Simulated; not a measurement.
**The 1T-ZrSSe bilayer (AA) between two gates**

Aim: screening and gap of the neutral 1T-ZrSSe bilayer (AA) between oppositely charged gates.

Program: an electronic-structure code. Level of theory: plane-wave DFT, PBE-D3(BJ), built-in PAW. Results are calculated unless marked as measured.

Most raw output is cut from this account.

## Step 1: Starting point

The cell holds 6 atoms: 2 Se, 2 Zr and 2 S. Its edges and angles: a = 3.740 Å, b = 3.740 Å, c = 50.355 Å, α = 90.0°, β = 90.0°, γ = 120.0°. Regions: layer 1: 1T-ZrSSe, 3 atoms (1 Se, 1 Zr and 1 S); layer 2: 1T-ZrSSe, 3 atoms (1 Se, 1 Zr and 1 S). Vacuum lies along c.

## Step 2: Relaxation

The starting cell is a guess, so the in-plane lattice and the atoms are relaxed first, with the slab cut off from its images along the normal.

Contents of input.yaml:

```yaml
crystal:
  lattice:
    - [3.74, 0.0, 0.0]
    - [-1.87, 3.2389350102, 0.0]
    - [0.0, 0.0, 50.3545155593]
  atoms:
    - { symbol: Se, position: [0.6666666667, 0.3333333333, 0.4041345602] }
    - { symbol: Zr, position: [0.0, 0.0, 0.4393782857] }
    - { symbol: S, position: [0.3333333333, 0.6666666667, 0.469714732] }
    - { symbol: Se, position: [0.6666666667, 0.3333333333, 0.530285268] }
    - { symbol: Zr, position: [0.0, 0.0, 0.5655289935] }
    - { symbol: S, position: [0.3333333333, 0.6666666667, 0.5958654398] }
  periodic: [true, true, false]
kpoints:
  mp_grid: { grid: [12, 12, 1] }
hamiltonian:
  xc: pbe
  dispersion: d3bj
scf:
  occupations: { method: fermi_dirac, width: 0.05 }
  convergence: { dr2_threshold: 1.0e-09 }
relax:
  f_tol: 0.004
  max_steps: 90
  cell: {}
output:
  write_potential: true
  write_density: true
  volumetric_format: npy
```

Launch:

```sh
$ dft run input.yaml --threads 4 --pin off --max-ram 8192MiB --backend cpu --events-out ev --progress --plain --runs-dir out
```

Run time: 60 s. Hardware: 4 threads of Intel Xeon 6975P-C (Granite Rapids), shared host; peak memory 1.2 GiB; 3.8 min of CPU time.

The steps of the relaxation:

```
step  energy less that of the first step (eV)  largest force component (eV/Å)  volume (Å³)
   1                                   0.0000                          1.3932       609.98
   2                                  -0.3446                          0.7177       600.11
   3                                  -0.4461                          0.0758       597.34
   4                                  -0.4387                          0.1746       594.12
   5                                  -0.4525                          0.0238       595.61
   6                                  -0.4551                          0.0059       594.48
   7                                  -0.4551                          0.0021       594.98
  8*                                  -0.4547                          0.0021       594.98
```

Relaxation steps marked * repeat the geometry before them on a plane-wave basis chosen anew for their cell, so energy and pressure can jump there. Relaxation step 4 was tried and not accepted.

The run keeps the 6 symmetry operations that it works with, so distortions that break them were not tested.

| cell as run | before | after | change |
| --- | --- | --- | --- |
| a (Å) | 3.740 | 3.694 | -1.2 % |
| b (Å) | 3.740 | 3.694 | -1.2 % |

The atoms that moved most (Å, along periodic axes as changes of fractional coordinates times the final cell, across vacuum about the mean position):

```
atom     dx     dy      dz  length
 Se1  0.000  0.000   0.347   0.347
  S6  0.000  0.000  -0.347   0.347
 Zr5  0.000  0.000  -0.225   0.225
 Zr2  0.000  0.000   0.222   0.222
  S3  0.000  0.000   0.098   0.098
 Se4  0.000  0.000  -0.096   0.096
```

Final coordinates:

```cif
data_structure
_symmetry_space_group_name_H-M 'P 1'
_symmetry_Int_Tables_number 1
_cell_length_a 3.6937
_cell_length_b 3.6937
_cell_length_c 50.3545
_cell_angle_alpha 90.000
_cell_angle_beta 90.000
_cell_angle_gamma 120.000
_cell_volume 594.98
loop_
_atom_site_label
_atom_site_type_symbol
_atom_site_fract_x
_atom_site_fract_y
_atom_site_fract_z
_atom_site_occupancy
Se1 Se 0.66667 0.33333 0.41103 1
Zr2 Zr 0.00000 0.00000 0.44379 1
S3 S 0.33333 0.66667 0.47165 1
Se4 Se 0.66667 0.33333 0.52839 1
Zr5 Zr 0.00000 0.00000 0.56107 1
S6 S 0.33333 0.66667 0.58898 1
```

This step gave:

| Quantity | Value |
| --- | --- |
| energy at zero smearing | -21120.5613 eV |

The lattice constant a goes from 3.740 to 3.694 Å.

## Step 3: Gated layer, displacement field 0, start network

The slab is cut off from its images along the normal. Two sheets of opposite charge stand for the gates, so the stack stays neutral in a displacement field; barriers ahead of the sheets keep electrons from leaking to them. The uncharged case sets the zero.

The cell differs from the one that the last finished run ended in (c 50.355 → 48.660 Å).

Contents of input.yaml:

```yaml
crystal:
  lattice:
    - [3.6937320077, 0.0, 0.0]
    - [-1.8468660039, 3.1988657535, 0.0]
    - [0.0, 0.0, 48.6603049879]
  atoms:
    - { symbol: Se, position: [0.6666666667, 0.3333333333, 0.4079300367] }
    - { symbol: Zr, position: [0.0, 0.0, 0.4418303312] }
    - { symbol: S, position: [0.3333333333, 0.6666666667, 0.4706602353] }
    - { symbol: Se, position: [0.6666666667, 0.3333333333, 0.5293697804] }
    - { symbol: Zr, position: [0.0, 0.0, 0.5631873919] }
    - { symbol: S, position: [0.3333333333, 0.6666666667, 0.5920699633] }
  periodic: [true, true, false]
  symmetry: { detect: true }
kpoints:
  mp_grid: { grid: [24, 24, 1] }
  band_path:
    path: [[0, 0, 0], [0.5, 0, 0], [0.33333333, 0.33333333, 0], [0, 0, 0]]
    npoints: 16
hamiltonian:
  xc: pbe
  dispersion: d3bj
scf:
  occupations: { method: fermi_dirac, width: 0.02585 }
  convergence: { dr2_threshold: 1.0e-10 }
output:
  forces: true
  eigenvalues: true
  dos: { projected: true, e_range: [-3, 3], de: 0.01 }
  write_potential: true
  write_density: true
  volumetric_format: npy
  elf: true
external_charges:
  - { charge: 0, barrier: 10, axis: 3, height: 32.31, sigma: 0.25 }
  - { charge: 0, barrier: 10, axis: 3, height: 16.35, sigma: 0.25 }
```

Run time: 36 s. Hardware: 4 threads; peak memory 1.8 GiB; 2.3 min of CPU time.

Numbers from this step:

- gap along the path: 0.5288 eV
- smallest direct gap along the path: 1.200 eV
- gap, the smaller of path and mesh: 0.5288 eV
- potential beyond the upper barrier and gate, less the barrier, from the Fermi level: 5.482 eV

Running mean over a fixed 2.6 Å (it still follows the layers) of the planar mean; beyond a gate it holds the 10 eV model barrier. Electron's electrostatic potential energy less the Fermi level against z:

z (Å), electron's electrostatic potential energy less the Fermi level (eV) and a bar from the least value:
```
        4       15.5 ##############################
        5       15.5 ##############################
        6       15.5 ##############################
        7       15.5 ##############################
        8       15.5 ##############################
        9       15.5 ##############################
       10       15.5 ##############################
       11       15.5 ##############################
       12       15.5 ##############################
       13       15.5 ##############################
       14       15.5 ##############################
       15       15.2 ##############################
       16       11.9 #########################
       17        7.9 #####################
       18        4.5 ################
       19        1.4 ############
       20       -3.3 #######
       21       -7.7 #
       22       -8.5 
       23       -3.6 ######
       24        0.6 ###########
       25        0.6 ###########
       26       -4.0 ######
       27       -7.9 #
       28       -8.4 
       29       -2.8 #######
       30        2.2 #############
       31        5.6 ##################
       32        9.3 ######################
       33       13.2 ###########################
       34       15.5 ##############################
       35       15.5 ##############################
       36       15.5 ##############################
       37       15.5 ##############################
       38       15.5 ##############################
       39       15.5 ##############################
       40       15.5 ##############################
       41       15.5 ##############################
       42       15.5 ##############################
       43       15.5 ##############################
       44       15.5 ##############################
```

The density of states has structure finer than the step of the table below, so its rows give means over 0.2 eV, whole bins alone (the curve runs from -3 to 2.28 eV). Peaks (eV: height): -2.98: 12.6, -2.95: 12.9, -2.73: 9.82, -2.53: 7.76, -2.40: 7.76, -1.51: 8.57, -1.26: 9.73.

The density of states by energy, zero at the Fermi level of the run, which the smearing sets inside the gap; means over each step:

energy (eV), density of states (states/eV a cell) and a bar:
```
     -2.8        6.1 ############################
     -2.6        6.5 ##############################
     -2.4        3.9 ##################
     -2.2        3.2 ###############
     -2.0        5.5 #########################
     -1.8        5.6 ##########################
     -1.6        6.4 ##############################
     -1.4        6.5 ##############################
     -1.2        5.5 ##########################
     -1.0        2.5 ############
     -0.8        2.5 ############
     -0.6        1.0 ####
     -0.4        0.5 ##
     -0.2        0.0 
      0.0        0.0 
      0.2        0.0 
      0.4        1.7 ########
      0.6        2.6 ############
      0.8        3.1 ##############
      1.0        5.1 ########################
      1.2        4.9 ######################
      1.4        2.8 #############
      1.6        3.0 ##############
      1.8        3.0 ##############
      2.0        4.1 ###################
```

Projected DOS per atom over height of the atomic layer and energy from the Fermi level. Layers: Se Zr S Se Zr S from below.

Values in states/eV, 22 rows by 6 columns, each cell a mean:
```
0.38 1.91 0.26 0.36 1.90 0.26
0.28 1.29 0.21 0.27 1.29 0.22
0.20 1.09 0.14 0.19 1.12 0.17
0.17 1.04 0.12 0.16 1.04 0.12
0.25 1.86 0.20 0.23 1.81 0.21
0.22 1.80 0.22 0.22 1.87 0.23
0.15 1.09 0.19 0.15 1.09 0.19
0.10 0.84 0.16 0.10 0.85 0.16
0.01 0.11 0.02 0.01 0.14 0.03
0.00 0.00 0.00 0.00 0.00 0.00
0.04 0.00 0.02 0.02 0.00 0.01
0.19 0.04 0.09 0.17 0.03 0.09
0.58 0.13 0.29 0.54 0.09 0.33
0.67 0.17 0.38 0.69 0.16 0.39
1.60 0.34 0.81 1.49 0.33 0.75
2.00 0.45 0.93 1.93 0.41 0.94
1.67 0.41 0.80 1.65 0.39 0.79
1.61 0.42 0.67 1.53 0.36 0.74
1.17 0.37 0.45 1.02 0.30 0.56
1.04 0.48 0.63 0.94 0.45 0.53
1.15 0.76 1.34 1.87 0.98 1.13
1.01 0.85 1.29 0.63 1.31 2.64
```
Columns: height of the atomic layer (Å) from 19.9 to 28.8 (not evenly spaced); rows upwards: energy from the Fermi level (eV) from -2.98 to 2.27.

Electronic bands along the path, in eV, zero at the Fermi level of the run, which the smearing sets inside the gap:

```
  point  band 31  band 32  band 33  band 34  band 35  band 36  band 37  band 38
      Γ    -0.36    -0.36    -0.25    -0.25     0.95     0.95     0.98     0.98
halfway    -1.32    -1.28    -1.14    -0.94     0.69     0.74     2.10     2.15
      M    -2.11    -1.51    -1.41    -1.23     0.28     0.38     2.63     2.64
halfway    -2.43    -2.17    -1.95    -1.73     0.99     1.17     2.51     2.53
      K    -2.41    -2.38    -2.31    -2.11     1.74     1.76     2.11     2.28
halfway    -1.91    -1.85    -1.22    -1.09     1.20     1.29     1.63     1.79
      Γ    -0.36    -0.36    -0.25    -0.25     0.95     0.95     0.98     0.98
```

Valence density in the ca plane at fractional y = 0.000, with atoms of Zr within 0.2 Å of it. It is the smooth field of the valence electrons, not physical close to the nuclei.

Values in e/Å³, 6 rows by 16 columns, each cell a mean:
```
0.0 0.0 0.0 0.0 0.0 0.1 0.8 3.3 0.6 0.0 0.0 0.1 1.0 3.3 0.5 0.0
0.0 0.0 0.0 0.0 0.0 0.2 0.3 0.6 0.3 0.1 0.0 0.2 0.3 0.6 0.3 0.1
0.0 0.0 0.0 0.0 0.1 0.3 0.3 0.2 0.3 0.2 0.1 0.3 0.3 0.2 0.3 0.2
0.0 0.0 0.0 0.0 0.0 0.3 0.3 0.2 0.3 0.2 0.1 0.3 0.3 0.2 0.3 0.2
0.0 0.0 0.0 0.0 0.0 0.1 0.4 1.3 0.3 0.1 0.0 0.1 0.4 1.3 0.3 0.1
0.0 0.0 0.0 0.0 0.0 0.1 1.0 3.7 0.8 0.0 0.0 0.1 1.3 3.6 0.6 0.0
```
Columns run along c (16.0 Å, from fractional 0.29 to 0.62 of the cell), rows up along a (3.7 Å). Atoms in or near the plane, at fractional coordinates: Zr at (0.44, 0.00), Zr at (0.56, 0.00).

ELF in the ca plane at fractional y = 0.000, with atoms of Zr within 0.2 Å of it. It is the smooth field of the valence electrons, not physical close to the nuclei.

Ten even steps from '0' (0.00) to '9' (0.79), each cell a mean:
```
00000000000000111288588200000001116967930000
00000000000001243248994122100023423899622321
00000000000124677523332576300257763233246753
00000000001257899852126898610378986312589986
00000000001468999874248999711489997423799997
00000000001368999863237999610489997423699997
00000000000246788731124788510368874211368875
00000000000013455336763244200135532576324532
00000000000000121179897111000012215999821110
00000000000000010287279200000000017824940000
```
Columns run along c (16.0 Å, from fractional 0.29 to 0.62 of the cell), rows up along a (3.7 Å). Atoms in or near the plane, at fractional coordinates: Zr at (0.44, 0.00), Zr at (0.56, 0.00).

Electrostatic potential energy in the ca plane at fractional y = 0.000, with atoms of Zr within 0.2 Å of it. With pseudopotentials it is smooth inside the atoms' cores, unlike the true potential.

Ten even steps from '0' (-69 eV) to '9' (10 eV), each cell a mean:
```
99999999999888888888875100157888888887620004
99999999999888888888876422467888888887752236
99999999999888888888887666778888888888776667
99999999999888888888778777777888888877777777
99999999999888888887778888877788888777888888
99999999999888888887778888877888888777888888
99999999999888888888887777778888888888777777
99999999999888888888877544677888888888764457
99999999999888888888875200367888888887630025
99999999999888888888874000157888888887510004
```
Columns run along c (16.0 Å, from fractional 0.26 to 0.59 of the cell; values clipped at the 3rd and 97th percentile), rows up along a (3.7 Å). Atoms in or near the plane, at fractional coordinates: Zr at (0.44, 0.00), Zr at (0.56, 0.00).

The gap, the smaller of path and mesh, is 0.529 eV.

## Step 4: Gated layer, displacement field 0.905 V/nm

Changes to input.yaml since step 3:

```diff
@@ -28,3 +28,2 @@
   eigenvalues: true
-  dos: { projected: true, e_range: [-3, 3], de: 0.01 }
   write_potential: true
@@ -32,5 +31,6 @@
   volumetric_format: npy
-  elf: true
 external_charges:
   - { charge: 0, barrier: 10, axis: 3, height: 32.31, sigma: 0.25 }
+  - { charge: -0.005908, axis: 3, height: 33.81, sigma: 0.5 }
   - { charge: 0, barrier: 10, axis: 3, height: 16.35, sigma: 0.25 }
+  - { charge: 0.005908, axis: 3, height: 14.85, sigma: 0.5 }
```

It took 37 s on 4 threads; peak memory 1.6 GiB.

This step gave:

- gap along the path: 0.5262 eV
- smallest direct gap along the path: 1.183 eV
- gap, the smaller of path and mesh: 0.5262 eV
- potential beyond the upper barrier and gate, less the barrier, from the Fermi level: 5.895 eV

The electronic bands at the labelled points (eV, zero at the Fermi level of the run, which the smearing sets inside the gap):

| point | band 31 | band 32 | band 33 | band 34 | band 35 | band 36 | band 37 | band 38 |
| --- | --- | --- | --- | --- | --- | --- | --- | --- |
| Γ | -0.36 | -0.36 | -0.25 | -0.25 | 0.94 | 0.94 | 1.00 | 1.00 |
| halfway | -1.32 | -1.28 | -1.14 | -0.93 | 0.68 | 0.76 | 2.09 | 2.17 |
| M | -2.12 | -1.51 | -1.41 | -1.23 | 0.28 | 0.39 | 2.61 | 2.67 |
| halfway | -2.43 | -2.17 | -1.95 | -1.73 | 0.99 | 1.18 | 2.49 | 2.56 |
| K | -2.40 | -2.40 | -2.30 | -2.11 | 1.72 | 1.79 | 2.12 | 2.28 |
| halfway | -1.89 | -1.87 | -1.23 | -1.08 | 1.19 | 1.31 | 1.63 | 1.79 |
| Γ | -0.36 | -0.36 | -0.25 | -0.25 | 0.94 | 0.94 | 1.00 | 1.00 |

The gap, the smaller of path and mesh, is 0.526 eV.

## Step 5: Gated layer, displacement field 1.81 V/nm

Changes to input.yaml since step 4:

```diff
@@ -33,4 +33,4 @@
   - { charge: 0, barrier: 10, axis: 3, height: 32.31, sigma: 0.25 }
-  - { charge: -0.005908, axis: 3, height: 33.81, sigma: 0.5 }
+  - { charge: -0.011816, axis: 3, height: 33.81, sigma: 0.5 }
   - { charge: 0, barrier: 10, axis: 3, height: 16.35, sigma: 0.25 }
-  - { charge: 0.005908, axis: 3, height: 14.85, sigma: 0.5 }
+  - { charge: 0.011816, axis: 3, height: 14.85, sigma: 0.5 }
```

The job ended after 38 s (4 threads; peak memory 1.6 GiB; 2.5 min of CPU time).

The electronic bands at the labelled points (eV, zero at the Fermi level of the run, which the smearing sets inside the gap):

```
  point  band 31  band 32  band 33  band 34  band 35  band 36  band 37  band 38
      Γ    -0.38    -0.38    -0.23    -0.23     0.90     0.90     1.04     1.04
halfway    -1.34    -1.30    -1.13    -0.92     0.65     0.80     2.06     2.20
      M    -2.13    -1.50    -1.43    -1.22     0.26     0.42     2.57     2.71
halfway    -2.44    -2.17    -1.96    -1.72     0.97     1.20     2.46     2.59
      K    -2.43    -2.37    -2.28    -2.10     1.69     1.83     2.10     2.29
halfway    -1.93    -1.84    -1.25    -1.06     1.16     1.33     1.63     1.81
      Γ    -0.38    -0.38    -0.23    -0.23     0.90     0.90     1.04     1.04
```

The gap, the smaller of path and mesh, is 0.484 eV.

## Step 6: Gated layer, displacement field 2.71 V/nm

Changes to input.yaml since step 5:

```diff
@@ -33,4 +33,4 @@
   - { charge: 0, barrier: 10, axis: 3, height: 32.31, sigma: 0.25 }
-  - { charge: -0.011816, axis: 3, height: 33.81, sigma: 0.5 }
+  - { charge: -0.017724, axis: 3, height: 33.81, sigma: 0.5 }
   - { charge: 0, barrier: 10, axis: 3, height: 16.35, sigma: 0.25 }
-  - { charge: 0.011816, axis: 3, height: 14.85, sigma: 0.5 }
+  - { charge: 0.017724, axis: 3, height: 14.85, sigma: 0.5 }
```

Run time: 41 s. Hardware: 4 threads; peak memory 1.6 GiB.

The gap, the smaller of path and mesh, is 0.426 eV.

## Step 7: Gated layer, displacement field 3.62 V/nm

Changes to input.yaml since step 6:

```diff
@@ -28,2 +28,3 @@
   eigenvalues: true
+  dos: { projected: true, e_range: [-3, 3], de: 0.01 }
   write_potential: true
@@ -31,6 +32,7 @@
   volumetric_format: npy
+  elf: true
 external_charges:
   - { charge: 0, barrier: 10, axis: 3, height: 32.31, sigma: 0.25 }
-  - { charge: -0.017724, axis: 3, height: 33.81, sigma: 0.5 }
+  - { charge: -0.023632, axis: 3, height: 33.81, sigma: 0.5 }
   - { charge: 0, barrier: 10, axis: 3, height: 16.35, sigma: 0.25 }
-  - { charge: 0.017724, axis: 3, height: 14.85, sigma: 0.5 }
+  - { charge: 0.023632, axis: 3, height: 14.85, sigma: 0.5 }
```

It took 39 s on 4 threads; peak memory 1.8 GiB; 2.6 min of CPU time.

The gap, the smaller of path and mesh, is 0.363 eV.

[end of part 1 of 2]

[Logs are printed without paths, hosts, clocks, repeated set-up lines and the standing remarks that a program may print on its own settings, such as how far it seeks lower states.]

[Hosts, paths, dates, database ids (printed as entryN), source tags and the programs' standing remarks are cut or masked in the printed files.]

[Maps of the electrostatic potential energy from the program leave out the sawtooth potential of an applied field or a dipole correction, so their vacuum need not be flat; planar profiles and work functions include it.]

[The density of states shown here was stored with 400 of the rows of the run's finer table, so its peaks can read low, often by over a quarter, or be missed, and its means over a window can be off by a tenth or more.]
